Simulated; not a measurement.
# How the conductance of CuAu/AlN/Al changes with thickness, part 3 of 5

Aim: the conductance of CuAu/AlN/Al junctions as the barrier thickens. The lower electrode is CuAu L1_0(001), the upper one Al fcc(001); the barrier is AlN rock salt(001) (non-polar). In the first transport cell, after relaxation, the nearest pair of electrode and barrier is Au–Al at 2.85 Å, along the normal, at the lower face and Al–N at 2.09 Å, along the normal, at the upper one. All share a net of side 2.878 Å, which strains the lower electrode by +0.0 %, the upper one by +0.8 % and the barrier by +0.0 %, against typed lattice constants near PBE's. The first steps treat the bulk electrodes alone.

PBE DFT, plane waves, PAW files (the session's first sound run).

So far. Step 4 (Relaxing the interfaces): The largest force component on a free atom ends at 0.011 eV/Å. At one or more of this run's solves the program warned of density in the dipole ramp over its bound, where dipole, forces and levels can be off.

**5. T(E) of the junction**

This step: PBE DFT, plane waves, PAW files; ballistic transmission by layer matching between semi-infinite leads.

System of this step: CuAu/AlN/Al. The cell holds 31 atoms: 8 Au, 7 Cu, 4 N and 12 Al. Its edges and angles: a = 2.878 Å, b = 2.878 Å, c = 64.538 Å, α = 90.0°, β = 90.0°, γ = 90.0°. Regions: left electrode, 15 atoms (8 Au and 7 Cu); barrier, 8 atoms (4 N and 4 Al); right electrode, 8 atoms (8 Al). Vacuum lies along c.

The relaxed core is set between ideal electrode layers (this cell holds 4 atomic planes between the electrodes; where that differs from the relaxed slab, whole periods were copied in or cut out without a new relaxation), which the solver continues as semi-infinite leads. A wide energy window on a coarse mesh (12×12) shows where the Fermi level lies against the barrier's bands; the projected density of states shows how far the metals' states reach in.

input.yaml

```yaml
crystal:
  lattice:
    - [2.878, 0.0, 0.0]
    - [0.0, 2.878, 0.0]
    - [0.0, 0.0, 64.5377607113]
  atoms:
    - { symbol: Au, position: [0.5, 0.5, 0.1084636331] }
    - { symbol: Cu, position: [0.0, 0.0, 0.1364998459] }
    - { symbol: Au, position: [0.5, 0.5, 0.1645360587] }
    - { symbol: Cu, position: [0.0, 0.0, 0.1925722716] }
    - { symbol: Au, position: [0.5, 0.5, 0.2206084844] }
    - { symbol: Cu, position: [0.0, 0.0, 0.2486446972] }
    - { symbol: Au, position: [0.5, 0.5, 0.27668091] }
    - { symbol: Cu, position: [0.0, 0.0, 0.3047171228] }
    - { symbol: Au, position: [0.5, 0.5, 0.3327533356] }
    - { symbol: Cu, position: [0.0, 0.0, 0.3607895484] }
    - { symbol: Au, position: [0.5, 0.5, 0.3888257612] }
    - { symbol: Cu, position: [0.0, 0.0, 0.4168619741] }
    - { symbol: Au, position: [0.5, 0.5, 0.4448981869] }
    - { symbol: Cu, position: [0.0, 0.0, 0.4729343997] }
    - { symbol: Au, position: [0.5, 0.5, 0.5007245299] }
    - { symbol: "N", position: [0.0, 0.0, 0.5466634563] }
    - { symbol: Al, position: [0.5, 0.5, 0.544944421] }
    - { symbol: "N", position: [0.5, 0.5, 0.578905134] }
    - { symbol: Al, position: [0.0, 0.0, 0.5771299398] }
    - { symbol: "N", position: [0.0, 0.0, 0.6110636075] }
    - { symbol: Al, position: [0.5, 0.5, 0.6092318245] }
    - { symbol: "N", position: [0.5, 0.5, 0.6432731531] }
    - { symbol: Al, position: [0.0, 0.0, 0.6415131706] }
    - { symbol: Al, position: [0.5, 0.5, 0.6755892394] }
    - { symbol: Al, position: [0.0, 0.0, 0.7066763008] }
    - { symbol: Al, position: [0.5, 0.5, 0.7374863118] }
    - { symbol: Al, position: [0.0, 0.0, 0.7682963228] }
    - { symbol: Al, position: [0.5, 0.5, 0.7991063338] }
    - { symbol: Al, position: [0.0, 0.0, 0.8299163449] }
    - { symbol: Al, position: [0.5, 0.5, 0.8607263559] }
    - { symbol: Al, position: [0.0, 0.0, 0.8915363669] }
kpoints:
  mp_grid: { grid: [10, 10, 1] }
scf:
  occupations: { method: fermi_dirac, width: 0.1 }
  max_iter: 150
hamiltonian:
  xc: pbe
output:
  transmission:
    kmesh: [12, 12]
    e_range: [-2, 3]
    de: 0.1
    leads: [[6, 8], [27, 28]]
  dos: { projected: true, e_range: [-6, 5], de: 0.05 }
  write_potential: true
  write_density: true
  volumetric_format: npy
  elf: true
```

Launch:

```
> dft run input.yaml --threads 4 --pin off --max-ram 10240MiB --backend cpu --events-out ev --progress --plain --runs-dir out
```

Numbers of over 12 decimals in the logs are rounded to 6 here.

The program printed:

```text
[...]
Crystal: 31 atoms, lattice volume = 534.559 Å³
Basis set: ecut = 420 eV, 10427 PW (Γ)
Bands: 205, of which v1, the nominal top of the filled ones, is band 171 counted from 1 (170 counted from 0)
Symmetry: 8 space group operations
[...]
k-points: 21 of 100
[...]
SCF iter   1: F=—  HF=-159565.216281 eV  |F-HF|=—  |Δ(HF+E_count)|=         —  Δρ=8.33e-3  dr2=1.65e2  ethr=1.77e-3  ⟨swp⟩=7.5  Hψ=17682  notcnv=0  defer=131
[...]
SCF iter  11: F=-159564.734345 eV  HF=-159564.734345 eV  |F-HF|=6.72e-9  |Δ(HF+E_count)|=   8.45e-8  Δρ=1.52e-6  dr2=1.79e-8  ethr=2.93e-11  ⟨swp⟩=16.1  Hψ=17176  notcnv=0
SCF 1 converged in 11 iterations: F = -159564.734345 eV  dr2 = 1.79e-8
[...]
transmission: 146 of 1428 steps passed
transmission: 287 of 1428 steps passed
[...]
transmission: 1428 of 1428 steps passed
WARN: The output density's exchange-correlation potential varies sharply where the density is thin. Do not read a vacuum level from v_tot or v_xc, or from such a field of the output density. On a cell that repeats whose density bears no net charge and no dipole along the vacuum's axis use v_es (v_loc + v_h of the components); under efield.dipole_correction with no amplitude use v_es + v_field, which holds any externa [...]
SCF converged after 11 iterations
Free energy (F): -159564.734345 eV
[...]
Internal energy: -159564.437827 eV  (E = F + TS)
E sigma→0 (E₀):  -159564.586086 eV
Entropy (-TS):   -0.296518 eV (-9.565 meV/atom)
Fermi energy:    10.450612 eV
[...]
--- Band table (eV; the first three rows and the last of 21) ---
  k-point 0: bands = [... 167 lower, 9.0169, 9.0169, 9.1205, 9.3620, 9.9779, 10.8767, 11.1660, 11.7494, ... 30 higher]
  k-point 1: bands = [... 167 lower, 8.9966, 9.0399, 9.4998, 9.6430, 10.4387, 11.3126, 11.3427, 12.1893, ... 30 higher]
  k-point 2: bands = [... 167 lower, 9.0937, 9.6625, 9.7630, 10.4184, 10.4286, 10.7597, 11.3063, 11.3730, ... 30 higher]
  k-point 20: bands = [... 167 lower, 10.3204, 10.7979, 11.1474, 11.1474, 11.4962, 11.5478, 11.5478, 11.6231, ... 30 higher]
--- Transmission ---
  basis      : 69 plane waves across, 51 finite elements along
  points     : 28, standing for a mesh of 12 x 12
  energies   : 51 from -2.000000 to 3.000000 eV about the Fermi level, 0.100000 eV apart; the leads are filled to 0.000000 eV, and channels, transmission and decay are at 0.000000 eV
  crystal 0  : Au1Cu1, at the sites [6, 8], period 3.6188 Å, over 25.33 Å; its Hamiltonian steps by up to 5.7 meV
    offset         : up to 0.0000 Å between an atom of the period and one for which it stands
    channels       : 8.958333e-1 a spin
    conductance    : none, the energies end too early or step too widely for 300 K: set another output.transmission.e_range or a lower de, or, where they end at an eighth of basis.ecutwfc, a higher one
    slowest decay  : 0.0408 /Å at (0.3333, 0.1667)
  crystal 1  : Al1, at the sites [27, 28], period 1.9884 Å, over 13.92 Å; its Hamiltonian steps by up to 36.4 meV: too much for a lead, lay more layers or, if its atoms are ordered, name the step of that order
[...]
channels       : 1.673611e0 a spin
[...]
junction   : crystal 0 to crystal 1, 21.27 to 49.88 Å
    transmission   : 1.681825e-3 a spin
[...]
```

It took 2.6 min on 4 threads of Arm Neoverse V2, shared host; peak memory 3.9 GiB.

In the SCF lines HF is the Harris–Foulkes energy and dr2 the Hartree energy of the density residual, in eV; the loop may stop once dr2 is under the threshold and the program's other checks hold. Hψ counts applications of the Hamiltonian.

This run has no spin polarisation although its electron count is odd.

Numbers from this step:

| Quantity | Value |
| --- | --- |
| free energy | -159564.7343 eV |
| Fermi energy | 10.45 eV |
| level to which the leads are filled | 0 eV from the Fermi level |
| transmission at the Fermi level (a spin, zone mean) | 0.001682 |
| channels of the lower lead | 0.8958 |
| channels of the upper lead | 1.674 |
| potential step in the lower lead | 5.7 meV |
| potential step in the upper lead | 36.4 meV |

One spin. Transmission, zone mean against energy, zero at the Fermi level:

energy (eV), transmission, zone mean and a bar:
```
    -2.00     0.0525 ##############################
    -1.80     0.0196 ###########
    -1.50     0.0022 
    -1.30     0.0019 
    -1.00     0.0030 #
    -0.80     0.0027 #
    -0.60     0.0063 ###
    -0.30     0.0022 
    -0.10     0.0017 
     0.00     0.0017 
     0.10     0.0018 
     0.40     0.0024 
     0.60     0.0039 #
     0.90     0.0029 #
     1.10     0.0030 #
     1.30     0.0029 #
     1.60     0.0057 ##
     1.80     0.0087 ####
     2.00     0.0068 ###
     2.20     0.0079 ####
     2.30     0.0048 ##
     2.50     0.0074 ###
     2.80     0.0081 ####
     3.00     0.0065 ###
```

One spin. The open channels, zone mean by energy, zero at the Fermi level:

```tsv
energy (eV)	lower lead	upper lead
-2.00	2.06	1.51
-1.90	2.33	1.51
-1.70	2.40	1.44
-1.60	1.76	1.42
-1.50	1.34	1.44
-1.30	0.826	1.53
-1.20	0.757	1.48
-1.10	0.701	1.51
-0.90	0.812	1.56
-0.80	0.771	1.59
-0.60	0.854	1.56
-0.50	0.799	1.56
-0.40	0.799	1.62
-0.20	0.896	1.70
-0.10	0.868	1.62
0.00	0.896	1.67
0.20	0.924	1.60
0.30	0.896	1.60
0.40	0.951	1.72
0.60	0.993	1.72
0.70	1.10	1.77
0.80	1.10	1.88
1.00	1.13	1.97
1.10	1.02	1.87
1.20	0.910	1.81
1.40	0.965	1.92
1.50	0.993	1.87
1.60	0.993	1.92
1.80	1.10	1.90
1.90	0.965	1.95
2.10	0.965	1.95
2.20	0.993	2.09
2.30	1.02	2.09
2.50	0.938	2.15
2.60	0.979	2.03
2.70	1.01	2.09
2.90	1	2.17
3.00	0.889	2.20
```

Transmission over k1 and k2. At 0.0000 eV from the Fermi level; zeros and values more than six decades under the largest are shown at that floor.

log10 of the mean of each cell; the least values stand at a floor. Values, 12 rows by 12 columns:
```
-7.3 -2.6 -4.1 -3.0 -4.7 -2.5 -2.1 -2.5 -4.7 -3.0 -4.1 -2.6
-5.2 -4.1 -4.0 -3.7 -7.3 -3.5 -2.6 -3.5 -7.3 -3.7 -4.0 -4.1
-3.6 -3.0 -3.7 -7.3 -3.8 -2.9 -2.4 -2.9 -3.8 -7.3 -3.7 -3.0
-5.3 -4.7 -7.3 -3.8 -3.1 -2.9 -3.0 -2.9 -3.1 -3.8 -7.3 -4.7
-7.3 -2.5 -3.5 -2.9 -2.9 -2.7 -1.9 -2.7 -2.9 -2.9 -3.5 -2.5
-7.3 -2.1 -2.6 -2.4 -3.0 -1.9 -1.3 -1.9 -3.0 -2.4 -2.6 -2.1
-7.3 -2.5 -3.5 -2.9 -2.9 -2.7 -1.9 -2.7 -2.9 -2.9 -3.5 -2.5
-5.3 -4.7 -7.3 -3.8 -3.1 -2.9 -3.0 -2.9 -3.1 -3.8 -7.3 -4.7
-3.6 -3.0 -3.7 -7.3 -3.8 -2.9 -2.4 -2.9 -3.8 -7.3 -3.7 -3.0
-5.2 -4.1 -4.0 -3.7 -7.3 -3.5 -2.6 -3.5 -7.3 -3.7 -4.0 -4.1
-7.3 -2.6 -4.1 -3.0 -4.7 -2.5 -2.1 -2.5 -4.7 -3.0 -4.1 -2.6
-7.3 -7.3 -5.2 -3.6 -5.3 -7.3 -7.3 -7.3 -5.3 -3.6 -5.2 -7.3
```
Columns: k1 (b1) from -0.5 to 0.417; rows upwards: k2 (b2) from -0.5 to 0.417.

Open channels of the lower lead over k1 and k2. At 0.0000 eV from the Fermi level.

Ten even steps from '_' (0.00) to '@' (2.00):
```
__++++++++++++++++++++++
++++++++__++++++__++++++
@@++++__++++++++++__++++
@@++__++++++++++++++__++
__++++++++++++++++++++++
__++++++++++++++++++++++
__++++++++++++++++++++++
@@++__++++++++++++++__++
@@++++__++++++++++__++++
++++++++__++++++__++++++
__++++++++++++++++++++++
____++@@@@______@@@@++__
```
Columns: k1 (b1) from -0.5 to 0.417; rows upwards: k2 (b2) from -0.5 to 0.417.

Open channels of the upper lead over k1 and k2. At 0.0000 eV from the Fermi level.

Values, 12 rows by 12 columns:
```
4.00 3.00 1.00 2.00 2.00 2.00 2.00 2.00 2.00 2.00 1.00 3.00
2.00 1.00 3.00 2.00 1.00 1.00 1.00 1.00 1.00 2.00 3.00 1.00
2.00 2.00 2.00 1.00 1.00 2.00 2.00 2.00 1.00 1.00 2.00 2.00
2.00 2.00 1.00 1.00 1.00 1.00 1.00 1.00 1.00 1.00 1.00 2.00
2.00 2.00 1.00 2.00 1.00 1.00 1.00 1.00 1.00 2.00 1.00 2.00
2.00 2.00 1.00 2.00 1.00 1.00 1.00 1.00 1.00 2.00 1.00 2.00
2.00 2.00 1.00 2.00 1.00 1.00 1.00 1.00 1.00 2.00 1.00 2.00
2.00 2.00 1.00 1.00 1.00 1.00 1.00 1.00 1.00 1.00 1.00 2.00
2.00 2.00 2.00 1.00 1.00 2.00 2.00 2.00 1.00 1.00 2.00 2.00
2.00 1.00 3.00 2.00 1.00 1.00 1.00 1.00 1.00 2.00 3.00 1.00
4.00 3.00 1.00 2.00 2.00 2.00 2.00 2.00 2.00 2.00 1.00 3.00
4.00 4.00 2.00 2.00 2.00 2.00 2.00 2.00 2.00 2.00 2.00 4.00
```
Columns: k1 (b1) from -0.5 to 0.417; rows upwards: k2 (b2) from -0.5 to 0.417.

Projected DOS an atom over height of the atomic layer and energy from the Fermi level. Layers: Au Cu Au Cu Au Cu Au Cu Au Cu Au Cu Au Cu Au AlN AlN AlN AlN Al Al Al Al Al Al Al Al; projections on atoms miss part of the total, and the computed bands can run out at the top of the range; a column is the mean of 2 neighbouring layers, the last of those left over.

Ten even steps from '_' (0.01 states/eV) to '@' (4.53 states/eV), each cell a mean:
```
____________________________
____________________..__....
________________________....
__________________________..
__________________________..
__________________________..
________________________....
____________________________
__________________________..
__________________________..
__________________________..
__________________________..
::............____________..
@@##%%%%%%%%@@::____________
############**::__________..
--==========--....__________
++::::::::::::--..__________
--------------==..__________
--==========--::..__________
==------::::----____________
::============--____________
__::::::::::::::____________
```
Columns: height of the atomic layer (Å) from 7.9 to 57.5 (not evenly spaced); rows upwards: energy from the Fermi level (eV) from -6 to 5.

ELF in the ca plane at fractional y = 0.500, with atoms of Au and Al and N within 0.2 Å of it. It is the smooth field of the valence electrons, not physical close to the nuclei.

Ten even steps from '0' (0.00) to '9' (0.72), each cell a mean:
```
00000000000000112333332222333333322233333332
00000000000000123456543222345654322234565432
00000000000000134678764222357875322235787532
00000000000001234789874222468986422246898642
00000000000001234689864222468986422246898642
00000000000000123567653222346765322235676432
00000000000000123344433222334443322233444332
00000000000000012333332222333333322233333332
```
Columns run along c (16.0 Å, from fractional 0.00 to 0.25 of the cell), rows up along a (2.9 Å). Atoms in or near the plane, at fractional coordinates: Au at (0.11, 0.50), Au at (0.16, 0.50), Au at (0.22, 0.50).

Valence density in the ca plane at fractional y = 0.500, with atoms of Au and Al and N within 0.2 Å of it. It is the smooth field of the valence electrons, not physical close to the nuclei.

Ten steps, logarithmic in the rise over the least value, from '0' (0 e/Å³) to '9' (13 e/Å³), each cell a mean:
```
21111112332111111232210001111111221111111112
42111135664211113566421001111123442111111134
74211247887311124788731100001235664210011246
85211258998421125899842100001246775310001357
74211258997421125899742100001246765310001356
53111136776311123677531001111124553211111235
32111123443211112344310001111112322111111123
21111112222111111222100001111011111011111011
```
Columns run along c (16.0 Å, from fractional 0.40 to 0.65 of the cell), rows up along a (2.9 Å). Atoms in or near the plane, at fractional coordinates: Au at (0.44, 0.50), Au at (0.50, 0.50), Al at (0.54, 0.50), N at (0.58, 0.50), Al at (0.61, 0.50), N at (0.64, 0.50).

Electrostatic potential energy in the ca plane at fractional y = 0.500, with atoms of Au and Al and N within 0.2 Å of it. With pseudopotentials it is smooth inside the atoms' cores, unlike the true potential.

Ten even steps from '0' (-40 eV) to '9' (13 eV), each cell a mean:
```
99999999889999999988999999899999999998899999
69999986446999998644799987668999889976678998
27999962002799996100379876766895238866667873
06999950000699994000169866876882006768867850
16999951001799995000179866776883016767767861
48999974114899997312589976667898578876668986
89999998778999999877899998788999999987789999
99999999999999999999999999999999999999999999
```
Columns run along c (16.0 Å, from fractional 0.40 to 0.65 of the cell; values clipped at the 3rd and 97th percentile), rows up along a (2.9 Å). Atoms in or near the plane, at fractional coordinates: Au at (0.44, 0.50), Au at (0.50, 0.50), Al at (0.54, 0.50), N at (0.58, 0.50), Al at (0.61, 0.50), N at (0.64, 0.50).

At the Fermi level the transmission is 0.0017, as a zone mean for one spin on this coarse mesh. At the Fermi level the layers of this cell's barrier hold from 0.014 to 0.14 states an eV and atom. In the worse lead the potential repeats within 36 meV, which the program flags as too much for a lead, so G carries that doubt.

(Continued in part 4 of 5.)

[Logs are printed without paths, hosts, clocks, repeated set-up lines and the standing remarks that a program may print on its own settings, such as how far it seeks lower states.]

[Hosts, paths, dates, database ids (printed as entryN), source tags and the programs' standing remarks are cut or masked in the printed files.]
